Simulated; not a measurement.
# λ, α²F and ρ(T) of MnRe2 in the C11b ordering

The plan: relax MnRe2 in the C11b ordering, check its phonons, and, if the lattice is stable, compute its Eliashberg function and ρ(T).

Calculated with an electronic-structure code; DFT PBE, scalar-relativistic, plane waves, PAW.

The structure was built from a prototype and need not be the compound's stable phase.

## Step 1: The starting structure

The structure is tetragonal, space group I4/mmm (No. 139). Conventional cell: a = 3.027 Å, b = 3.027 Å, c = 9.081 Å, α = 90.00°, β = 90.00°, γ = 90.00°. Nearest to Mn lie 8 Re at 2.62 Å. Nearest to Re lie 4 Re at 2.62 Å and 4 Mn at 2.62 Å. Farther neighbours are not listed.

As a file:

```cif
data_structure
_symmetry_space_group_name_H-M 'I4/mmm'
_symmetry_Int_Tables_number 139
_cell_length_a 3.0271
_cell_length_b 3.0271
_cell_length_c 9.0812
_cell_angle_alpha 90.000
_cell_angle_beta 90.000
_cell_angle_gamma 90.000
_cell_volume 83.21
loop_
_atom_site_label
_atom_site_type_symbol
_atom_site_symmetry_multiplicity
_atom_site_Wyckoff_symbol
_atom_site_fract_x
_atom_site_fract_y
_atom_site_fract_z
_atom_site_occupancy
Mn1 Mn 2 a 0.00000 0.00000 0.00000 1
Re1 Re 4 e 0.00000 0.00000 0.33333 1
```

## Step 2: Relaxing cell and atoms

The structure is brought to rest under this functional.

input.yaml reads:

```yaml
crystal:
  lattice:
    - [3.02705, 0.0, 0.0]
    - [0.0, 3.02705, 0.0]
    - [1.51353, 1.51353, 4.54058]
  atoms:
    - { symbol: Mn, position: [0.0, 0.0, 0.0], spin: 2.92 }
    - { symbol: Re, position: [0.66666667, 0.66666667, 0.66666667] }
    - { symbol: Re, position: [0.33333333, 0.33333333, 0.33333333] }
kpoints:
  mp_grid: { grid: [10, 10, 10] }
hamiltonian:
  xc: pbe
scf:
  occupations: { method: gaussian, width: 0.1 }
output:
  forces: true
  stress: true
  eigenvalues: true
  populations: true
magnetization:
  spin_polarized: true
relax:
  adjacent_minimum: "off"
  f_tol: 0.005
  max_steps: 80
  cell: { stress_tol: 0.05 }
```

Started as:

```sh
> dft run input.yaml --threads 4 --pin off --max-ram 8192MiB --backend cpu --events-out ev --progress --plain --runs-dir out
```

Numbers of over 12 decimals in the logs are rounded to 6 here.

The program printed:

```text
Engine: dft, aarch64-unknown-linux-gnu
Pseudopotentials: kind: paw
Pseudopotential: Mn, paw, valence charge 15, recommended cutoff 420 eV (normal), Mn.paw
Pseudopotential: Re, paw, valence charge 15, recommended cutoff 420 eV (normal), Re.paw
Functional definition: PBE
  parameter kappa = 0.804
  parameter beta = 0.066725
  exchange = pbe_x(kappa = kappa, mu = beta*pi^2/3)
  correlation = pbe_c(beta = beta)
Crystal: 3 atoms, lattice volume = 41.605 Å³
Basis set: ecut = 420 eV, 779 PW (Γ), exchange–correlation on 48×48×72 points (8 copies of the dense FFT grid, shifted against one another)
Bands: 29, of which v1, the nominal top of the filled ones, is band 23 counted from 1 (22 counted from 0)
Symmetry: 16 space group operations
Space group: I4/mmm (ITA 139), of the structure as read, at distance tolerance 3.5e-5 Å
Magnetic group: BNS 139.531 (UNI 1191), of the structure as read, at distance tolerance 3.5e-5 Å
k-points: 102 of 1000
Non-local potential: Mn, projectors of the file, l = 0: 3, l = 1: 2, l = 2: 3, l = 3: 1
Non-local potential: Re, projectors of the file, l = 0: 3, l = 1: 2, l = 2: 2, l = 3: 1
PAW form: soft (Blöchl's): semilocal exchange-correlation on the pseudo side does not see the compensation charge
PAW one-centre angular grid: Mn, 590 points (default); XC on 64 Gauss nodes
PAW one-centre angular grid: Re, 590 points (default); XC on 64 Gauss nodes
Initial density: superposition of atomic densities (chi_scale 0.1, normalization cell)
Starting moments: Σ|m| = 2.92 μB on 1 of 3 sites
Initial wavefunctions: pseudopotential atomic-orbital guess
Functional: x = pbe(κ = 0.804, μ = 0.219515), c = pbe(β = 0.066725)
SCF iter   1: F=—  HF=-25635.029025 eV  |F-HF|=—  |Δ(HF+E_count)|=         —  Δρ=4.11e-2 (↑4.11e-2 ↓4.10e-2)  dr2=2.05e0  dr2_m=4.80e-2  M=2.781 μB ∫|m|=2.864 μB  β_m=0.30  ethr=3.10e-3  ⟨swp⟩=4.3  Hψ=19964  notcnv=0
Mixer restart at iter 1: flushing history
preconditioner: auto → Kerker (q_TF=auto, 2.764 Å⁻¹)  [metal: Δε(μ)=0.011 eV  Ē_g=5.888 eV  σ=0.100 eV  W_gap=0.06  n_scr=10 (ndim 8)  ℏωp=26.4 eV  f_vac=0.000  D(μ)=3.07/eV (n_scr^D=32)]
spin=Collinear: Kerker preconditioning applied to the charge; magnetization (m = ρ↑ − ρ↓) channel mixes plain (no charge-response kernel on spin).
SCF iter   2: F=—  HF=-25634.299182 eV  |F-HF|=—  |Δ(HF+E_count)|=   7.30e-1  Δρ=2.77e-2 (↑2.45e-2 ↓2.77e-2)  dr2=8.47e-1  dr2_m=4.46e-2  M=2.853 μB ∫|m|=2.949 μB  β_m=0.43  ethr=3.10e-3  ⟨swp⟩=2.2  Hψ=9143  notcnv=0  defer=211
SCF iter   3: F=—  HF=-25634.411035 eV  |F-HF|=—  |Δ(HF+E_count)|=   1.12e-1  Δρ=1.72e-2 (↑1.72e-2 ↓1.66e-2)  dr2=4.44e-1  dr2_m=1.80e-2  M=2.877 μB ∫|m|=2.986 μB  β_m=0.72  ethr=1.88e-3  ⟨swp⟩=2.4  Hψ=8046  notcnv=0  defer=211
SCF iter   4: F=—  HF=-25634.615017 eV  |F-HF|=—  |Δ(HF+E_count)|=   2.04e-1  Δρ=1.15e-2 (↑1.15e-2 ↓8.16e-3)  dr2=1.76e-1  dr2_m=5.58e-3  M=2.869 μB ∫|m|=2.991 μB  β_m=0.74  ethr=9.87e-4  ⟨swp⟩=2.1  Hψ=8980  notcnv=0  defer=211
SCF iter   5: F=—  HF=-25634.648414 eV  |F-HF|=—  |Δ(HF+E_count)|=         —  Δρ=3.57e-3 (↑3.57e-3 ↓1.81e-3)  dr2=6.91e-3  dr2_m=6.91e-4  M=2.816 μB ∫|m|=2.946 μB  β_m=0.74  ethr=3.91e-4  ⟨swp⟩=2.4  Hψ=10324  notcnv=0  defer=194
Mixer restart at iter 5: flushing history
SCF iter   6: F=—  HF=-25634.646505 eV  |F-HF|=—  |Δ(HF+E_count)|=   1.91e-3  Δρ=2.45e-3 (↑2.45e-3 ↓6.79e-4)  dr2=2.88e-3  dr2_m=5.54e-4  M=2.833 μB ∫|m|=2.966 μB  β_m=0.64  ethr=1.54e-5  ⟨swp⟩=2.0  Hψ=11188  notcnv=0  defer=188
SCF iter   7: F=—  HF=-25634.646090 eV  |F-HF|=—  |Δ(HF+E_count)|=   4.15e-4  Δρ=4.34e-4 (↑3.70e-4 ↓4.34e-4)  dr2=1.88e-4  dr2_m=1.14e-5  M=2.824 μB ∫|m|=2.958 μB  β_m=0.73  ethr=6.39e-6  ⟨swp⟩=2.0  Hψ=10652  notcnv=0  defer=188
SCF iter   8: F=—  HF=-25634.646072 eV  |F-HF|=—  |Δ(HF+E_count)|=   1.80e-5  Δρ=2.84e-4 (↑2.84e-4 ↓1.35e-4)  dr2=7.27e-5  dr2_m=6.92e-6  M=2.826 μB ∫|m|=2.960 μB  β_m=0.86  ethr=4.18e-7  ⟨swp⟩=2.1  Hψ=9379  notcnv=0  defer=188
SCF iter   9: F=—  HF=-25634.646062 eV  |F-HF|=—  |Δ(HF+E_count)|=   9.56e-6  Δρ=4.20e-5 (↑2.77e-5 ↓4.20e-5)  dr2=1.57e-6  dr2_m=4.82e-8  M=2.825 μB ∫|m|=2.959 μB  β_m=0.85  ethr=1.62e-7  ⟨swp⟩=2.0  Hψ=7357  notcnv=0  defer=188
SCF iter  10: F=—  HF=-25634.646063 eV  |F-HF|=—  |Δ(HF+E_count)|=   7.99e-7  Δρ=3.62e-5 (↑3.28e-5 ↓3.62e-5)  dr2=1.96e-6  dr2_m=3.92e-9  M=2.825 μB ∫|m|=2.959 μB  β_m=0.85  ethr=3.48e-9  ⟨swp⟩=1.9  Hψ=7118  notcnv=0  defer=188
SCF iter  11: F=—  HF=-25634.646063 eV  |F-HF|=—  |Δ(HF+E_count)|=   2.85e-7  Δρ=7.24e-6 (↑5.81e-6 ↓7.24e-6)  dr2=1.05e-8  dr2_m=1.39e-8  M=2.825 μB ∫|m|=2.959 μB  β_m=0.93  ethr=3.48e-9  ⟨swp⟩=2.0  Hψ=7574  notcnv=0  defer=188
SCF iter  12: F=-25634.646063 eV  HF=-25634.646063 eV  |F-HF|=1.71e-9  |Δ(HF+E_count)|=  4.47e-10  Δρ=1.59e-6 (↑1.59e-6 ↓5.61e-7)  dr2=1.47e-9  dr2_m=1.46e-10  M=2.825 μB ∫|m|=2.959 μB  ethr=2.33e-11  ⟨swp⟩=5.3  Hψ=19176  notcnv=0
SCF 1 converged in 12 iterations: F = -25634.646063 eV  dr2 = 1.47e-9
  greatest PAW one-centre occupation: 1.001 electrons in one spin orbital (limit 2), on the Mn atom at site 0 (counted from 0), in its partial waves of l = 1
relax step   1: F+E_penalty+E_count = -25634.64606310 eV  Δ(F+E_penalty+E_count) = +0.000e0 eV  max|allowed force component| = 4.508e-1 eV/Å  Δτ_max = 0.0000 Å  P = +7.204 GPa  Ω = 41.605 Å³  (12 SCF iters, dr2 threshold 1.00e-7 eV, accepted)
Crystal: 3 atoms, lattice volume = 43.719 Å³
Basis set: ecut = 420 eV, 843 PW (Γ), exchange–correlation on 48×48×72 points (8 copies of the dense FFT grid, shifted against one another)
Initial density: handed on by an earlier stage of this run
Starting moments: Σ|m| = 2.92 μB on 1 of 3 sites; this step starts from the density that it was given
Initial wavefunctions: those handed on with the density
iter 1 solved again at ethr=1.06e-4 eV; its pass at ethr=3.10e-3 eV (dr2=4.76e-2 eV) is discarded
SCF iter   1: F=—  HF=-25634.642958 eV  |F-HF|=—  |Δ(HF+E_count)|=         —  Δρ=7.11e-3 (↑7.11e-3 ↓3.41e-3)  dr2=5.09e-2  dr2_m=2.87e-3  M=2.847 μB ∫|m|=2.989 μB  β_m=0.30  ethr=1.06e-4  ⟨swp⟩=2.0  Hψ=31432  notcnv=0
preconditioner: auto → Kerker (q_TF=auto, 2.741 Å⁻¹)  [metal: Δε(μ)=0.004 eV  Ē_g=5.202 eV  σ=0.100 eV  W_gap=0.02  n_scr=10 (ndim 8)  ℏωp=25.7 eV  f_vac=0.000  D(μ)=2.91/eV (n_scr^D=32)]
spin=Collinear: Kerker preconditioning applied to the charge; magnetization (m = ρ↑ − ρ↓) channel mixes plain (no charge-response kernel on spin).
[...]
SCF iter  11: F=—  HF=-25634.680938 eV  |F-HF|=—  |Δ(HF+E_count)|=  4.73e-11  Δρ=2.49e-8 (↑2.49e-8 ↓1.07e-8)  dr2=2.64e-13  dr2_m=2.99e-14  M=2.826 μB ∫|m|=2.957 μB  β_m=1.00  ethr=1.00e-12  ⟨swp⟩=1.9  Hψ=6865  notcnv=0
SCF iter  12: F=-25634.680938 eV  HF=-25634.680938 eV  |F-HF|=0.00e0  |Δ(HF+E_count)|=  1.09e-11  Δρ=2.93e-8 (↑2.09e-8 ↓2.93e-8)  dr2=1.69e-12  dr2_m=7.47e-15  M=2.826 μB ∫|m|=2.957 μB  ethr=1.00e-12  ⟨swp⟩=3.7  Hψ=22548  notcnv=0
SCF 3 converged in 12 iterations: F = -25634.680938 eV  dr2 = 1.69e-12
relax step   3: F+E_penalty+E_count = -25634.68093770 eV  Δ(F+E_penalty+E_count) = -3.487e-2 eV  max|allowed force component| = 2.039e-2 eV/Å  Δτ_max = 0.0126 Å  P = -0.267 GPa  Ω = 42.478 Å³  energy of the carried Pulay correction = -7.894e-4 eV  (12 SCF iters, accepted)
[...]
relax step   4: F+E_penalty+E_count = -25634.68231594 eV  Δ(F+E_penalty+E_count) = -1.378e-3 eV  max|allowed force component| = 1.148e-2 eV/Å  Δτ_max = 0.0003 Å  P = -0.122 GPa  Ω = 42.454 Å³  energy of the carried Pulay correction = -7.680e-4 eV  (7 SCF iters, dr2 threshold 3.00e-7 eV, accepted)
[...]
relax step   5: F+E_penalty+E_count = -25634.68235486 eV  Δ(F+E_penalty+E_count) = -3.891e-5 eV  max|allowed force component| = 2.400e-3 eV/Å  Δτ_max = 0.0003 Å  P = +0.001 GPa  Ω = 42.439 Å³  energy of the carried Pulay correction = -7.544e-4 eV  (6 SCF iters, dr2 threshold 1.27e-7 eV, accepted)
Initial wavefunctions: pseudopotential atomic-orbital guess (no wavefunctions were taken with the density)
iter 1 solved again at ethr=2.34e-8 eV; its pass at ethr=3.10e-3 eV (dr2=1.05e-5 eV) is discarded
SCF iter   1: F=—  HF=-25634.683115 eV  |F-HF|=—  |Δ(HF+E_count)|=         —  Δρ=5.95e-5 (↑5.59e-5 ↓5.95e-5)  dr2=6.71e-7  dr2_m=4.81e-8  M=2.825 μB ∫|m|=2.954 μB  β_m=0.65  ethr=2.34e-8  ⟨swp⟩=3.1  Hψ=38163  notcnv=0
preconditioner: auto → Kerker (q_TF=auto, 2.307 Å⁻¹)  [metal: Δε(μ)=0.010 eV  Ē_g=5.396 eV  σ=0.100 eV  W_gap=0.06  n_scr=10 (ndim 8)  ℏωp=26.1 eV  f_vac=0.000  D(μ)=2.81/eV (n_scr^D=32)]
spin=Collinear: Kerker preconditioning applied to the charge; magnetization (m = ρ↑ − ρ↓) channel mixes plain (no charge-response kernel on spin).
SCF iter   2: F=—  HF=-25634.683116 eV  |F-HF|=—  |Δ(HF+E_count)|=   4.94e-7  Δρ=2.16e-5 (↑2.13e-5 ↓2.16e-5)  dr2=9.37e-8  dr2_m=1.46e-8  M=2.825 μB ∫|m|=2.955 μB  β_m=0.63  ethr=1.49e-9  ⟨swp⟩=2.8  Hψ=10465  notcnv=0
SCF iter   3: F=—  HF=-25634.683116 eV  |F-HF|=—  |Δ(HF+E_count)|=   1.73e-7  Δρ=5.56e-6 (↑5.56e-6 ↓3.46e-6)  dr2=8.22e-9  dr2_m=1.97e-9  M=2.825 μB ∫|m|=2.954 μB  β_m=0.57  ethr=2.08e-10  ⟨swp⟩=2.0  Hψ=10428  notcnv=0
SCF iter   4: F=—  HF=-25634.683116 eV  |F-HF|=—  |Δ(HF+E_count)|=   2.20e-9  Δρ=1.44e-6 (↑1.44e-6 ↓1.36e-6)  dr2=9.16e-10  dr2_m=9.91e-11  M=2.825 μB ∫|m|=2.954 μB  β_m=0.74  ethr=1.83e-11  ⟨swp⟩=2.0  Hψ=10068  notcnv=0
SCF iter   5: F=—  HF=-25634.683116 eV  |F-HF|=—  |Δ(HF+E_count)|=   3.09e-9  Δρ=4.89e-7 (↑1.82e-7 ↓4.89e-7)  dr2=1.82e-10  dr2_m=1.51e-11  M=2.825 μB ∫|m|=2.954 μB  β_m=0.87  ethr=2.04e-12  ⟨swp⟩=2.4  Hψ=8793  notcnv=0
SCF iter   6: F=—  HF=-25634.683116 eV  |F-HF|=—  |Δ(HF+E_count)|=  2.87e-10  Δρ=3.95e-7 (↑1.44e-7 ↓3.95e-7)  dr2=9.80e-11  dr2_m=2.40e-11  M=2.825 μB ∫|m|=2.954 μB  β_m=0.94  ethr=1.00e-12  ⟨swp⟩=1.8  Hψ=6793  notcnv=0
SCF iter   7: F=—  HF=-25634.683116 eV  |F-HF|=—  |Δ(HF+E_count)|=  1.02e-10  Δρ=1.52e-7 (↑1.52e-7 ↓3.89e-8)  dr2=5.25e-12  dr2_m=2.65e-12  M=2.825 μB ∫|m|=2.955 μB  β_m=0.97  ethr=1.00e-12  ⟨swp⟩=2.0  Hψ=8052  notcnv=0
SCF iter   8: F=—  HF=-25634.683116 eV  |F-HF|=—  |Δ(HF+E_count)|=    0.00e0  Δρ=3.64e-8 (↑3.64e-8 ↓1.29e-8)  dr2=1.04e-12  dr2_m=5.74e-14  M=2.825 μB ∫|m|=2.955 μB  β_m=0.98  ethr=1.00e-12  ⟨swp⟩=1.0  Hψ=5916  notcnv=0
SCF iter   9: F=-25634.683116 eV  HF=-25634.683116 eV  |F-HF|=0.00e0  |Δ(HF+E_count)|=  1.46e-11  Δρ=3.19e-8 (↑3.19e-8 ↓3.06e-8)  dr2=2.20e-12  dr2_m=2.19e-15  M=2.825 μB ∫|m|=2.955 μB  ethr=1.00e-12  ⟨swp⟩=3.2  Hψ=21787  notcnv=0
SCF 6 converged in 9 iterations: F = -25634.683116 eV  dr2 = 2.20e-12
relax step   6: F+E_penalty+E_count = -25634.68311602 eV  Δ(F+E_penalty+E_count) = -7.612e-4 eV  max|allowed force component| = 2.536e-3 eV/Å  Δτ_max = 0.0000 Å  P = -0.000 GPa  Ω = 42.439 Å³  stress off target by 9.01e-4 GPa  SCF on the basis re-selected at this cell (its energy is not comparable with the rows above)  (9 SCF iters)
basis re-selected at this cell: Δ(F+E_penalty+E_count) = -7.612e-4 eV, ΔP = -0.002 GPa vs the last step (what re-selecting the basis moved, of the pressure what is left beyond the Pulay correction that the steps carried, after the strain that the cell walked since its last selection, with what the two solves' SCF thresholds leave and, on support functions, any second-order correction that the steps lacked; it is no m [...]
SCF converged after 9 iterations
Magnetization: 2.8252 μB (23.9126 up, 21.0874 down)
Absolute magnetization: 2.9579 μB (∫|ρ↑−ρ↓|, with the PAW one-centre terms)
Spin contamination: 0.1793 ħ² per cell (⟨S²⟩ above its minimum at these occupations)
Per-site moments (μB) at R_I (Å): [(2.638325, 1.086079), (0.056494, 1.086079), (0.056494, 1.086079)]
Free energy (F): -25634.683116 eV
Harris-Foulkes:  -25634.683116 eV  (|F-HF|=0.00e0)
Internal energy: -25634.669086 eV  (E = F + TS)
E sigma→0 (E₀):  -25634.676101 eV
Entropy (-TS):   -0.014030 eV (-4.677 meV/atom)
Fermi energy:    22.016254 eV
--- Per-component energies (eV) ---
  E_band       = -345.993912
  E_kinetic    = 1384.143080
  E_local      = -3298.737608  (includes V_loc(G=0)·N_el)
  E_nonlocal   = 339.120314
  E_hartree    = 1283.585534
  E_xc         = -921.393068
  E_vxc        = -753.374467  (∫ρ·V_xc dr)
  E_paw        = -18617.513786  (= ΣΔE_a)
  E_vpaw       = -584.316087  (= ΣTr[D̂ρ^β])
  E_aug_tail   = -0.000159  (compensation charges beyond the density's cutoff)
  E_ewald      = -5803.873393
  E_smearing   = -0.014030  (= −TS)
  E_closure    = -0.000000  (closes the sum)
  Σ components = -25634.683116   (vs F -25634.683116, Δ=0.00e0)
--- Forces (eV/Å), atoms counted from 1 ---
  atom   1  Mn    -0.00000000     0.00000000     0.00000000
  atom   2  Re    -0.00000000    -0.00000000    -0.00253624
  atom   3  Re     0.00000000     0.00000000     0.00253624
  max |Σ_I F_I| component: 0.00e0 eV/Å
--- Stress (GPa, compression-positive) ---
       -0.000901      -0.000000       0.000000
       -0.000000      -0.000901       0.000000
        0.000000       0.000000       0.000402
  P = ⅓ Tr σ = -0.0005 GPa (-0.005 kbar)
--- Band table (eV; the first three rows and the last of 204) ---
  k-point 0 ↑: bands = [... 19 lower, 19.9428, 21.2095, 21.2095, 21.8696, 22.0349, 22.0349, 22.2846, 22.4001, ... 2 higher]
  k-point 1 ↑: bands = [... 19 lower, 19.9303, 20.9271, 20.9271, 21.8652, 22.1683, 22.3158, 22.4206, 22.4206, ... 2 higher]
  k-point 2 ↑: bands = [... 19 lower, 19.8989, 20.5290, 20.5290, 21.8620, 21.8798, 22.0701, 23.1129, 23.1129, ... 2 higher]
  k-point 101 ↓: bands = [... 19 lower, 21.3208, 21.7202, 23.3603, 23.7317, 24.1752, 24.2260, 24.3036, 24.4961, ... 2 higher]
--- Relaxed structure (5 steps of the walk, 4 accepted, 1 SCFs on fresh bases) ---
  F+E_penalty+E_count = -25634.68311602 eV   max|allowed force component| = 2.536e-3 eV/Å   (the final SCF, on the basis selected at the relaxed cell)
  cell:  # Å, volume = 42.4389 Å³
    - [3.081557, -4.670814455623751e-13, -1.6966757080630959e-6]
    - [-4.670814455656844e-13, 3.081557, -1.6966757080691068e-6]
    - [1.540781, 1.540781, 4.469140]
  atoms:
    - { symbol: Mn, position: [0, 0, 0] }
    - { symbol: Re, position: [0.665348, 0.665348, 0.669304] }
    - { symbol: Re, position: [0.334652, 0.334652, 0.330696] }
--- Löwdin populations: 3 sites ---
  site symbol       q [e]    m [muB]
     0     Mn     14.6443     2.7485
     1     Re     14.8974     0.0456
     2     Re     14.8974     0.0456
  spilling = 0.012467 (of n_electrons = 45.000000)
```

Run time: 21 s. Hardware: 4 threads of Arm Neoverse V2, shared host; peak memory 0.51 GiB.

The steps of the relaxation:

```tsv
step	energy less that of the first step (eV)	largest force component (eV/Å)	pressure (GPa)	volume (Å³)
1	0.0000	0.4508	7.20	41.61
2	0.0092	0.4921	-8.85	43.72
3	-0.0349	0.0204	-0.27	42.48
4	-0.0363	0.0115	-0.12	42.45
5	-0.0363	0.0024	0.00	42.44
6*	-0.0371	0.0025	0.00	42.44
```

Relaxation steps marked * repeat the geometry before them on a plane-wave basis chosen anew for their cell, so energy and pressure can jump there. Relaxation step 2 was tried and not accepted.

Forces are held to the 16 operations that the run works with; a distortion that breaks them can't arise in this run.

```tsv
conventional cell, symmetrised	before	after	change
a (Å)	3.027	3.082	+1.8 %
b (Å)	3.027	3.082	+1.8 %
c (Å)	9.081	8.938	-1.6 %
volume (Å³/atom)	13.87	14.15	+2.0 %
```

The atoms that moved most (Å, as changes of fractional coordinates times the final cell):

```tsv
atom	dx	dy	dz	length
Re3	0.000	0.000	-0.012	0.012
Re2	0.000	0.000	0.012	0.012
```

Final coordinates:

```xyz
3
Lattice="3.0816 0.0000 0.0000 0.0000 3.0816 0.0000 1.5408 1.5408 4.4691" Properties=species:S:1:pos:R:3 pbc="T T T"
Mn    0.0000    0.0000    0.0000
Re    3.0816    3.0816    2.9912
Re    1.5408    1.5408    1.4779
```

This step gave:

```
magnetization          : 2.825 μB
absolute magnetization : 2.958 μB
site moments           : 2.638, 0.05649, 0.05649 μB
pressure               : -4.67e-4 GPa
volume per atom        : 14.15 Å³
metallic on mesh       : yes
gap on the k-mesh      : 0 eV
```

The largest force is now 0.0025 eV/Å and the largest stress component 9.0e-4 GPa.

## Step 3: Tight relaxation

Residual forces and stress shift phonon frequencies, so the cell is relaxed again, with tight thresholds and the mesh and smearing of this input.

input.yaml, the sections that differ from step 2:

```yaml
crystal:
  lattice:
    - [3.0815567146, 0.0, -1.6967e-06]
    - [0.0, 3.0815567146, -1.6967e-06]
    - [1.540780818, 1.540780818, 4.4691400165]
  atoms:
    - { symbol: Mn, position: [0.0, 0.0, 0.0], spin: 2.9 }
    - { symbol: Re, position: [0.6653477789, 0.6653477789, 0.6693044422] }
    - { symbol: Re, position: [0.3346522211, 0.3346522211, 0.3306955578] }
scf:
  occupations: { method: gaussian, width: 0.15 }
relax:
  adjacent_minimum: "off"
  f_tol: 0.001
  max_steps: 60
  cell: { stress_tol: 0.01 }
# kpoints, hamiltonian, output, magnetization: as in step 2
```

The program printed:

```text
[the first part of the log is left out]
  E_closure    = -0.000000  (closes the sum)
  Σ components = -25634.691996   (vs F -25634.691996, Δ=0.00e0)
--- Forces (eV/Å), atoms counted from 1 ---
  atom   1  Mn     0.00000000     0.00000000     0.00000000
  atom   2  Re     0.00000000     0.00000000     0.00004009
  atom   3  Re    -0.00000000    -0.00000000    -0.00004009
  max |Σ_I F_I| component: 6.78e-21 eV/Å
--- Stress (GPa, compression-positive) ---
        0.000166       0.000000      -0.000000
[...]
cell:  # Å, volume = 42.4299 Å³
    - [3.081859, -4.671456124779885e-13, -1.6968658376753812e-6]
    - [-4.671456124779879e-13, 3.081859, -1.69686583767538e-6]
    - [1.540932, 1.540932, 4.467316]
  atoms:
    - { symbol: Mn, position: [0, 0, 0] }
    - { symbol: Re, position: [0.665270, 0.665270, 0.669459] }
    - { symbol: Re, position: [0.334730, 0.334730, 0.330541] }
--- Löwdin populations: 3 sites ---
  site symbol       q [e]    m [muB]
     0     Mn     14.6447     2.7360
     1     Re     14.8970     0.0462
     2     Re     14.8970     0.0462
  spilling = 0.012473 (of n_electrons = 45.000000)
[key lines of the parts left out:]
P = ⅓ Tr σ = 0.0001 GPa (0.001 kbar)
```

Elapsed: 17 s, on 4 threads; peak memory 0.51 GiB.

Little changed from the start: no atom moved by 0.005 Å and no cell edge by 0.1 %.

Numbers from this step:

```yaml
magnetization: 2.813 μB
absolute_magnetization: 2.945 μB
site_moments: 2.627, 0.05681, 0.05681 μB
pressure: 5.51e-5 GPa
volume_per_atom: 14.14 Å³
```

The largest force is now 4.0e-5 eV/Å and the largest stress component 1.7e-4 GPa, small enough for phonons.

(Part 1 of 4 ends here.)

[Logs are printed without paths, hosts, clocks, repeated set-up lines and the standing remarks that a program may print on its own settings, such as how far it seeks lower states.]

[Hosts, paths, dates, database ids (printed as entryN), source tags and the programs' standing remarks are cut or masked in the printed files.]
